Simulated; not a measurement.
**Decaying states in the gap of YTlSO**

Wanted: the relaxed cell of YTlSO, its band edges and its decay constants. It is built by putting O for part of the S in the YTlS2 structure of space group R-3m, with the volume rescaled by atomic radii. The parent structure comes from the Materials Project.

Calculated with an electronic-structure code; PBE DFT, plane waves, PAW files, in the first sound run; inputs show where later runs differ.

This is a report of a sequence of runs, with most program output left out.

The structure was built from a prototype and need not be the compound's stable phase.

### 1. Set-up

Symmetry: R3m, No. 160, trigonal system. The conventional cell has a = 3.883 Å, b = 3.883 Å, c = 21.701 Å, α = 90.00°, β = 90.00°, γ = 120.00°. Nearest to Y lie 3 O at 2.66 Å and 3 S at 2.66 Å. Nearest to Tl lie 3 O at 3.13 Å and 3 S at 3.13 Å. O has 3 Y at 2.66 Å nearest. Nearest to S lie 3 Y at 2.66 Å and 3 Tl at 3.13 Å. It derives from YTlS2. O for part of the S in the YTlS2 structure of space group R-3m. Farther neighbours and most contacts between anions are not listed.

### 2. Relaxing the new crystal

The substituted atoms don't fit the parent's cell, so cell and atoms relax together. A small smearing keeps the run stable in case the gap closes on the way.

File input.yaml:

```yaml
crystal:
  lattice:
    - [1.941594583, 1.1209801552, 7.233690235]
    - [-1.941594583, 1.1209801552, 7.233690235]
    - [0.0, -2.2419603103, 7.233690235]
  atoms:
    - { symbol: "Y", position: [0.0, 0.0, 0.0] }
    - { symbol: Tl, position: [0.5, 0.5, 0.5] }
    - { symbol: O, position: [0.73286528, 0.73286528, 0.73286528] }
    - { symbol: S, position: [0.26713472, 0.26713472, 0.26713472] }
kpoints:
  mp_grid: { grid: [6, 6, 6] }
scf:
  occupations: { method: gaussian, width: 0.03 }
hamiltonian:
  xc: pbe
output:
  forces: true
  stress: true
relax:
  f_tol: 0.02
  max_steps: 60
  cell: {}
```

Command:

```console
dft run input.yaml --threads 2 --pin off --max-ram 4096MiB --backend cpu --events-out ev --progress --plain --runs-dir out
```

Wall time 40 s (2 threads of Arm Neoverse V2, shared host); peak memory 0.39 GiB; 77 s of CPU time.

The steps of the relaxation:

```csv
step,energy less that of the first step (eV),largest force component (eV/Å),pressure (GPa),volume (Å³)
1,0.0000,3.5410,-4.20,94.46
2,-0.8094,1.4021,-4.77,92.06
3,-1.1333,0.8905,-0.70,86.74
4,-1.2339,0.2436,1.25,84.68
5,-1.2734,0.1859,0.81,87.80
6,-1.2957,0.1324,-0.16,89.97
7,-1.3058,0.1314,-0.07,91.58
8,-1.3065,0.1304,-0.03,92.75
9,-1.3077,0.0088,0.04,92.84
10,-1.3076,0.0039,0.01,92.92
11*,-1.3116,0.0035,0.05,92.92
12,-1.3118,0.0042,0.01,93.91
13,-1.3115,0.0090,0.02,94.37
14*,-1.3131,0.0090,0.04,94.37
15,-1.3127,0.0066,-0.02,94.97
16*,-1.3133,0.0066,-0.01,94.97
```

Relaxation steps marked * repeat the geometry before them on a plane-wave basis chosen anew for their cell, so energy and pressure can jump there.

The run keeps the 6 symmetry operations that it works with, so distortions that break them were not tested.

```csv
"conventional cell, symmetrised",before,after,change
a (Å),3.883,3.718,-4.3 %
b (Å),3.883,3.718,-4.3 %
c (Å),21.701,23.797,+9.7 %
volume (Å³/atom),23.62,23.74,+0.5 %
```

The atoms that moved most (Å, as changes of fractional coordinates times the final cell):

```csv
atom,dx,dy,dz,length
O3,0.000,0.000,-0.660,0.660
Tl2,0.000,0.000,0.442,0.442
Y1,0.000,0.000,0.254,0.254
S4,0.000,0.000,-0.036,0.036
```

The relaxed structure:

```xyz
4
Lattice="1.8591 1.0733 7.9324 -1.8591 1.0733 7.9324 0.0000 -2.1467 7.9324" Properties=species:S:1:pos:R:3 pbc="T T T"
Y     0.0000    0.0000    0.2537
Tl    0.0000    0.0000   12.3405
O     0.0000    0.0000   16.7801
S     0.0000    0.0000    6.3215
```

This step gave:

```yaml
free_energy: -16767.6486 eV
fermi_energy: 7.516 eV
pressure: -0.01361 GPa
```

The largest force component on a free atom ends at 0.0066 eV/Å.

### 3. The bulk crystal and its band edges

The energy window and the wavevectors of the next steps follow from the band edges, so these are searched first, off the mesh as well.

File input.yaml:

```yaml
crystal:
  lattice:
    - [1.8590574663, 1.0733273286, 7.9323975586]
    - [-1.8590574663, 1.0733273286, 7.9323975586]
    - [0.0, -2.1466546571, 7.9323975586]
  atoms:
    - { symbol: "Y", position: [0.010659017, 0.010659017, 0.010659017] }
    - { symbol: Tl, position: [0.5185714113, 0.5185714113, 0.5185714113] }
    - { symbol: O, position: [0.7051293601, 0.7051293601, 0.7051293601] }
    - { symbol: S, position: [0.2656402116, 0.2656402116, 0.2656402116] }
kpoints:
  mp_grid: { grid: [8, 8, 8] }
  band_path: { path: [VBM, CBM], npoints: 30 }
scf:
  occupations: { method: fixed }
hamiltonian:
  xc: pbe
output:
  eigenvalues: true
  write_potential: true
  write_density: true
  volumetric_format: npy
  elf: true
```

Wall time 14 s (2 threads); peak memory 0.4 GiB.

This step gave:

```yaml
free_energy: -16767.6495 eV
fermi_energy: 6.671 eV
gap_on_the_k_mesh: 1.688 eV
gap_on_path: 1.688 eV, by band count; negative where bands overlap
direct_gap_on_path: 2.629 eV
edge_places_on_path: 0, 0.9845 1/A along the path
```

Electronic bands along the path, in eV, zero at the Fermi level (highest filled level under fixed occupations); v1 is the highest filled band, c1 the lowest empty one:

```csv
point,v4,v3,v2,v1,c1,c2,c3,c4
VBM,-2.73,-0.44,0.00,0.00,2.77,4.24,4.65,4.65
halfway,-2.28,-1.66,-0.54,-0.52,3.36,4.04,4.53,5.11
CBM,-2.05,-1.48,-1.17,-0.94,1.69,3.71,4.20,5.21
```

ELF in the ac plane of the cell as run, not the conventional one, at fractional y = 0.011, with atoms of Y within 0.2 Å of it. It is the smooth field of the valence electrons, not physical close to the nuclei.

Values, 12 rows by 16 columns, each cell a mean:
```
0.72 0.73 0.77 0.29 0.04 0.03 0.03 0.05 0.08 0.09 0.08 0.10 0.11 0.08 0.11 0.54
0.34 0.73 0.84 0.72 0.21 0.10 0.09 0.04 0.07 0.13 0.14 0.10 0.05 0.04 0.05 0.07
0.19 0.22 0.46 0.67 0.44 0.15 0.27 0.22 0.06 0.07 0.17 0.20 0.14 0.06 0.05 0.12
0.31 0.50 0.40 0.24 0.21 0.13 0.26 0.50 0.39 0.13 0.06 0.16 0.20 0.14 0.07 0.10
0.16 0.47 0.71 0.70 0.44 0.16 0.12 0.43 0.64 0.51 0.21 0.06 0.11 0.15 0.11 0.07
0.08 0.18 0.51 0.78 0.82 0.69 0.33 0.17 0.44 0.64 0.57 0.29 0.07 0.06 0.09 0.08
0.07 0.09 0.18 0.48 0.78 0.84 0.80 0.51 0.18 0.27 0.45 0.47 0.29 0.08 0.03 0.05
0.04 0.07 0.11 0.17 0.41 0.72 0.84 0.83 0.60 0.18 0.10 0.18 0.20 0.15 0.06 0.02
0.01 0.03 0.07 0.13 0.16 0.31 0.63 0.81 0.83 0.62 0.18 0.23 0.38 0.27 0.10 0.03
0.05 0.01 0.02 0.06 0.11 0.14 0.21 0.47 0.73 0.79 0.56 0.22 0.59 0.80 0.66 0.32
0.60 0.16 0.01 0.02 0.04 0.08 0.10 0.13 0.29 0.54 0.64 0.42 0.24 0.70 0.82 0.78
0.65 0.74 0.26 0.02 0.01 0.03 0.05 0.07 0.08 0.14 0.28 0.36 0.22 0.19 0.66 0.68
```
Columns run along a (8.2 Å), rows up along c (8.2 Å). Atoms in or near the plane, at fractional coordinates: Y at (0.01, 0.01).

Electrostatic potential energy in the ac plane of the cell as run, not the conventional one, at fractional y = 0.011, with atoms of Y within 0.2 Å of it. With pseudopotentials it is smooth inside the atoms' cores, unlike the true potential.

Ten even steps from '_' (-45 eV) to '@' (12 eV), each cell a mean:
```
______--##%%@@@@@@@@@@@@@@@@@@@@@@@@@@@@%%**::
::______==##@@@@@@@@@@@@@@@@@@@@@@@@@@@@@@%%**
**::____..++%%@@@@@@@@@@@@@@@@@@@@@@@@@@@@@@%%
%%##==....--##%%@@@@@@@@@@@@@@@@@@@@@@@@@@@@@@
@@%%##++----**%%@@@@@@@@@@@@@@@@@@@@@@@@@@@@@@
@@@@@@%%##++**##%%@@@@@@@@@@@@@@@@@@@@@@@@@@@@
@@@@@@@@%%%%####%%@@@@@@@@@@@@@@@@@@@@@@@@@@@@
@@@@@@@@@@@@%%%%%%@@@@@@@@@@@@@@@@@@@@@@@@@@@@
@@@@@@@@@@@@@@@@@@@@@@@@@@@@@@@@@@@@@@@@@@@@@@
@@@@@@@@@@@@@@@@@@@@@@@@@@@@@@@@@@@@@@@@@@@@@@
@@@@@@@@@@%%%%@@@@@@@@@@@@@@@@@@@@@@@@@@@@@@@@
@@@@@@@@@@%%####%%@@@@@@@@@@@@@@@@@@@@@@@@@@@@
@@@@@@@@@@@@%%####%%@@@@@@@@@@@@@@@@@@@@@@@@@@
@@@@@@@@@@@@@@##**##%%@@@@@@@@@@@@@@@@@@@@@@@@
@@@@@@@@@@@@@@%%##**##%%@@@@@@%%%%%%@@@@@@@@@@
@@@@@@@@@@@@@@@@%%######@@@@@@%%####%%%%@@@@@@
@@@@@@@@@@@@@@@@@@@@%%##%%@@@@%%##****##%%@@@@
@@@@@@@@@@@@@@@@@@@@@@%%%%@@@@@@%%++----++##%%
%%@@@@@@@@@@@@@@@@@@@@@@@@@@@@@@%%##--....==##
**%%@@@@@@@@@@@@@@@@@@@@@@@@@@@@@@%%++..____--
::**%%@@@@@@@@@@@@@@@@@@@@@@@@@@@@@@##==______
__::**%%@@@@@@@@@@@@@@@@@@@@@@@@@@@@%%##::____
____::**%%@@@@@@@@@@@@@@@@@@@@@@@@@@@@%%**::__
```
Columns run along a (8.2 Å; values clipped at the 3rd and 97th percentile), rows up along c (8.2 Å). Atoms in or near the plane, at fractional coordinates: Y at (0.01, 0.01).

Valence density in the ac plane of the cell as run, not the conventional one, at fractional y = 0.011, with atoms of Y within 0.2 Å of it. It is the smooth field of the valence electrons, not physical close to the nuclei.

Ten steps, logarithmic in the rise over the least value, from '0' (0.0 e/Å³) to '9' (3.6 e/Å³), each cell a mean:
```
99985100000111111122368
89997410000011111111136
58998631100011111111113
35788753210001121111112
23467764321000112211112
22345665432100011221111
23333444444321001121111
23344333344432100112111
22344433334443210011111
22345554323444321001111
12245555432344432000111
12234566543234443100001
11223466654323444210000
01122356665432344321000
00112345666543334432100
00011234566654334543100
00001223456655334665310
00000122334555434677641
20000011223455443578875
52000001122344443468998
85200000112223333347999
98520000011222233235899
99852000001112222223589
```
Columns run along a (8.2 Å), rows up along c (8.2 Å). Atoms in or near the plane, at fractional coordinates: Y at (0.01, 0.01).

The searched edges give 1.69 eV, as on the mesh.

### 4. Decaying states in the gap, plane (001)

This step: PBE DFT, plane waves, PAW files; complex bands by layer matching along the plane's normal.

The same crystal is laid in a cell whose first two vectors span the (001) plane (indices of the standard conventional cell, whose axes can be ordered otherwise than in the bulk input). At fixed energy and wavevector in the plane the solver finds all kz, real and complex. A few wavevectors are listed, (0, 0), (-0.5, 0) and (0.5, 0) (two of them one point) in units of the plane's reciprocal vectors; the slowest state needn't be among them.

File input.yaml:

```yaml
crystal:
  lattice:
    - [3.718114933, 0.0, 0.0]
    - [1.859057466, 3.219981986, 0.0]
    - [1.859057466, -1.073327329, 7.932397559]
  atoms:
    - { symbol: "Y", position: [0.021318034, 0.989340983, 0.968022949] }
    - { symbol: Tl, position: [0.0371428226, 0.4814285887, 0.4442857661] }
    - { symbol: O, position: [0.4102587202, 0.2948706399, 0.8846119197] }
    - { symbol: S, position: [0.5312804232, 0.7343597884, 0.2030793652] }
kpoints:
  mp_grid: { grid: [8, 8, 8] }
scf:
  occupations: { method: fixed }
hamiltonian:
  xc: pbe
output:
  eigenvalues: true
  transmission:
    leads: [[0, 0]]
    kpoints: [[0.0, 0.0], [-0.5, 0.0], [0.5, 0.0]]
    e_range: [-1.0, 2.69]
    de: 0.09
```

Elapsed: 14 s, on 2 threads; peak memory 0.39 GiB; 21 s of CPU time.

This step gave:

```yaml
level_to_which_the_leads_are_filled: 0.8439 eV from the Fermi level
decay_constant_at_the_filling_level_zone_centre: 0.2235 Å⁻¹
decay_constant_at_the_filling_level_slowest_listed_point: 0.2235 Å⁻¹
```

K parallel (0, 0); values up to 1.5 1/Å, a degenerate pair printed once or twice; energies at which all values exceed this have no row. Im kz of the slowest decaying states against energy, zero at the highest filled level on the SCF mesh:

```csv
energy (eV),decay 1 (Å⁻¹),decay 2 (Å⁻¹),decay 3 (Å⁻¹),decay 4 (Å⁻¹)
-1.00,0.826,1.21,1.25,1.32
-0.73,0.788,1.19,1.24,1.31
-0.46,0.729,1.17,1.23,1.30
-0.19,0.128,0.613,1.15,1.22
-0.01,0.161,0.189,1.13,1.21
0.08,0.174,0.506,1.13,1.21
0.35,0.201,0.681,1.11,1.20
0.62,0.217,0.743,1.08,1.19
0.80,0.224,0.768,1.07,1.18
1.07,0.227,0.792,1.04,1.17
1.34,0.225,0.805,1.02,1.16
1.61,0.217,0.811,0.991,1.14
1.88,0.201,0.810,0.962,1.13
2.15,0.178,0.805,0.931,1.12
2.42,0.141,0.794,0.898,1.11
2.69,0.0715,0.779,0.861,1.10
```

K parallel (-0.5, 0); values up to 1.5 1/Å, a degenerate pair printed once or twice; energies at which all values exceed this have no row. Table of Im kz of the slowest decaying states by energy, zero at the highest filled level on the SCF mesh:

```csv
energy (eV),decay 1 (Å⁻¹),decay 2 (Å⁻¹),decay 3 (Å⁻¹),decay 4 (Å⁻¹)
-1.00,0.332,0.431,1.18,-
-0.82,0.125,0.357,0.539,1.19
-0.64,0.229,0.374,0.684,1.19
-0.46,0.288,0.384,0.773,1.20
-0.28,0.331,0.389,0.849,1.22
-0.10,0.364,0.390,0.927,1.24
-0.01,0.379,0.390,0.973,1.25
0.08,0.388,0.393,1.03,1.27
0.26,0.382,0.417,1.24,1.31
0.44,0.373,0.438,1.09,1.41
0.62,0.360,0.458,1.00,1.33
0.80,0.344,0.475,0.959,1.24
1.07,0.308,0.501,0.913,1.14
1.25,0.274,0.517,0.889,1.08
1.43,0.225,0.535,0.868,1.03
1.61,0.135,0.555,0.848,0.983
1.79,0.579,0.829,0.930,1.45
1.97,0.0951,0.611,0.810,0.871
2.15,0.212,0.657,0.792,0.800
2.33,0.269,0.709,0.724,0.773
2.51,0.308,0.613,0.754,0.800
2.69,0.337,0.530,0.734,0.872
```

K parallel (0.5, 0); values up to 1.5 1/Å, a degenerate pair printed once or twice; energies at which all values exceed this have no row. Table of Im kz of the slowest decaying states by energy, zero at the highest filled level on the SCF mesh:

```csv
energy (eV),decay 1 (Å⁻¹),decay 2 (Å⁻¹),decay 3 (Å⁻¹),decay 4 (Å⁻¹)
-1.00,0.332,0.431,1.18,-
-0.82,0.125,0.357,0.539,1.19
-0.64,0.229,0.374,0.684,1.19
-0.46,0.288,0.384,0.773,1.20
-0.28,0.331,0.389,0.849,1.22
-0.10,0.364,0.390,0.927,1.24
-0.01,0.379,0.390,0.973,1.25
0.08,0.388,0.393,1.03,1.27
0.26,0.382,0.417,1.24,1.31
0.44,0.373,0.438,1.09,1.41
0.62,0.360,0.458,1.00,1.33
0.80,0.344,0.475,0.959,1.24
1.07,0.308,0.501,0.913,1.14
1.25,0.274,0.517,0.889,1.08
1.43,0.225,0.535,0.868,1.03
1.61,0.135,0.555,0.848,0.983
1.79,0.579,0.829,0.930,1.45
1.97,0.0951,0.611,0.810,0.871
2.15,0.212,0.657,0.792,0.800
2.33,0.269,0.709,0.724,0.773
2.51,0.308,0.613,0.754,0.800
2.69,0.337,0.530,0.734,0.872
```

At the listed wavevectors the last open channel is at -0.46 eV and the next at +1.70 eV on the grid, wider than the gap, since narrow bands can fall between grid energies. At +0.80 eV, the grid energy nearest the filling level (the middle of the gap on the SCF mesh), the slowest state at the listed wavevectors decays with κ = 0.224 Å⁻¹, its amplitude falling by e over 4.5 Å. Through 1 nm of this crystal that state's transmission falls by exp(−2 × 0.224 Å⁻¹ × 10 Å) = 0.011.

### 5. Decaying states in the gap, plane (101)

The same for the (101) plane, at (0, 0) and (-0.5, 0), to see how the decay depends on direction.

File input.yaml:

```yaml
crystal:
  lattice:
    - [8.217728229, 0.0, 0.0]
    - [0.841131409, 3.621722878, 0.0]
    - [0.841131409, 1.713186648, 3.190903965]
  atoms:
    - { symbol: "Y", position: [0.031977051, 0.989340983, 0.989340983] }
    - { symbol: Tl, position: [0.5557142339, 0.4814285887, 0.4814285887] }
    - { symbol: O, position: [0.1153880803, 0.2948706399, 0.2948706399] }
    - { symbol: S, position: [0.7969206348, 0.7343597884, 0.7343597884] }
kpoints:
  mp_grid: { grid: [8, 8, 8] }
scf:
  occupations: { method: fixed }
hamiltonian:
  xc: pbe
output:
  eigenvalues: true
  transmission:
    leads: [[0, 0]]
    kpoints: [[0.0, 0.0], [-0.5, 0.0]]
    e_range: [-1.0, 2.69]
    de: 0.07
```

The job ended after 52 s (2 threads; peak memory 0.73 GiB; 84 s of CPU time).

Numbers from this step:

| Quantity | Value |
| --- | --- |
| decay constant at the filling level, zone centre | 0.2259 Å⁻¹ |
| decay constant at the filling level, slowest listed point | 0.1934 Å⁻¹ |

K parallel (0, 0); values up to 1.5 1/Å, a degenerate pair printed once or twice; energies at which all values exceed this have no row. Im kz of the slowest decaying states against energy, zero at the highest filled level on the SCF mesh:

```csv
energy (eV),decay 1 (Å⁻¹),decay 2 (Å⁻¹),decay 3 (Å⁻¹),decay 4 (Å⁻¹)
-1.0000,0.0531,0.188,0.205,0.462
-0.7200,0.247,0.544,0.590,0.858
-0.5100,0.168,0.288,0.582,0.636
-0.2300,0.242,0.310,0.613,0.691
-0.0200,0.276,0.317,0.626,0.735
0.2600,0.142,0.267,0.307,0.316
0.4700,0.183,0.311,0.323,0.339
0.7500,0.219,0.296,0.339,0.401
1.0300,0.244,0.273,0.348,0.440
1.2400,0.248,0.257,0.351,0.461
1.5200,0.201,0.270,0.351,0.480
1.7300,0.146,0.276,0.348,0.489
2.0100,0.281,0.340,0.496,0.565
2.2200,0.281,0.329,0.496,0.545
2.5000,0.278,0.310,0.492,0.513
```

K parallel (0, 0). Re kz of states that move upwards against energy, zero at the highest filled level on the SCF mesh:

```csv
energy (eV),channel 1 (Å⁻¹),channel 2 (Å⁻¹),channel 3 (Å⁻¹),channel 4 (Å⁻¹)
-1.00,-,-,-,-
-0.86,-0.773,-0.765,-,-
-0.72,-0.625,-0.596,-0.308,0.428
-0.58,-0.518,-0.254,-,-
-0.44,-0.424,-0.211,-,-
-0.30,-0.331,-0.167,-,-
-0.16,-0.229,-0.117,-,-
-0.02,-0.0661,-0.0343,-,-
0.05,-,-,-,-
0.19,-,-,-,-
0.33,-,-,-,-
0.47,-,-,-,-
0.61,-,-,-,-
0.75,-,-,-,-
0.89,-,-,-,-
1.03,-,-,-,-
1.17,-,-,-,-
1.31,-,-,-,-
1.45,-,-,-,-
1.59,-,-,-,-
1.80,-,-,-,-
1.94,-0.958,-,-,-
2.08,-0.853,-,-,-
2.22,-0.796,-,-,-
2.36,-0.749,-,-,-
2.50,-0.705,-,-,-
2.64,-0.663,-,-,-
```

K parallel (-0.5, 0); values up to 1.5 1/Å, a degenerate pair printed once or twice; energies at which all values exceed this have no row. Im kz of the slowest decaying states against energy, zero at the highest filled level on the SCF mesh:

```csv
energy (eV),decay 1 (Å⁻¹),decay 2 (Å⁻¹),decay 3 (Å⁻¹),decay 4 (Å⁻¹)
-1.00,0.185,0.300,0.535,0.568
-0.79,0.339,0.534,0.595,0.949
-0.65,0.356,0.427,0.575,0.629
-0.44,0.0797,0.374,0.606,0.678
-0.30,0.222,0.383,0.615,0.712
-0.09,0.312,0.371,0.412,0.621
-0.02,0.330,0.362,0.425,0.622
0.12,0.0860,0.186,0.348,0.359
0.26,0.123,0.264,0.335,0.382
0.47,0.158,0.313,0.336,0.407
0.61,0.175,0.298,0.371,0.421
0.82,0.193,0.271,0.409,0.438
1.03,0.206,0.239,0.438,0.451
1.17,0.211,0.214,0.452,0.458
1.38,0.167,0.215,0.467,0.469
1.52,0.124,0.216,0.471,0.477
1.73,0.212,0.476,0.486,0.558
1.94,0.203,0.479,0.491,0.544
2.08,0.194,0.479,0.493,0.535
2.29,0.173,0.478,0.492,0.520
2.43,0.152,0.475,0.490,0.509
2.64,0.101,0.466,0.484,0.493
```

K parallel (-0.5, 0). Table of Re kz of states that move upwards by energy, zero at the highest filled level on the SCF mesh:

```csv
energy (eV),channel 1 (Å⁻¹),channel 2 (Å⁻¹),channel 3 (Å⁻¹)
-1.00,-0.696,-0.254,-
-0.86,-0.715,-0.627,-0.223
-0.72,-0.572,-0.561,-0.192
-0.65,-0.525,-0.517,-0.177
-0.51,-0.431,-0.419,-0.144
-0.37,-0.327,-0.116,-
-0.23,-0.232,-0.0746,-
-0.09,-0.118,-0.0245,-
-0.02,-0.0257,0.0171,-
0.12,-,-,-
0.26,-,-,-
0.40,-,-,-
0.54,-,-,-
0.61,-,-,-
0.75,-,-,-
0.89,-,-,-
1.03,-,-,-
1.10,-,-,-
1.24,-,-,-
1.38,-,-,-
1.52,-,-,-
1.66,-,-,-
1.73,-0.868,-,-
1.87,-0.799,-,-
2.01,-0.753,-,-
2.15,-0.716,-,-
2.29,-0.683,-,-
2.36,-0.668,-,-
2.50,-0.638,-,-
2.64,-0.610,-,-
```

At the listed wavevectors the last open channel is at -0.02 eV and the next at +1.73 eV on the grid. At +0.82 eV, the grid energy nearest the filling level (the middle of the gap on the SCF mesh), the slowest state at the listed wavevectors decays with κ = 0.193 Å⁻¹, its amplitude falling by e over 5.2 Å; the first such run, plane (001), gave 0.224 Å⁻¹.

[end of part 1 of 2]

[Logs are printed without paths, hosts, clocks, repeated set-up lines and the standing remarks that a program may print on its own settings, such as how far it seeks lower states.]

[Hosts, paths, dates, database ids (printed as entryN), source tags and the programs' standing remarks are cut or masked in the printed files.]
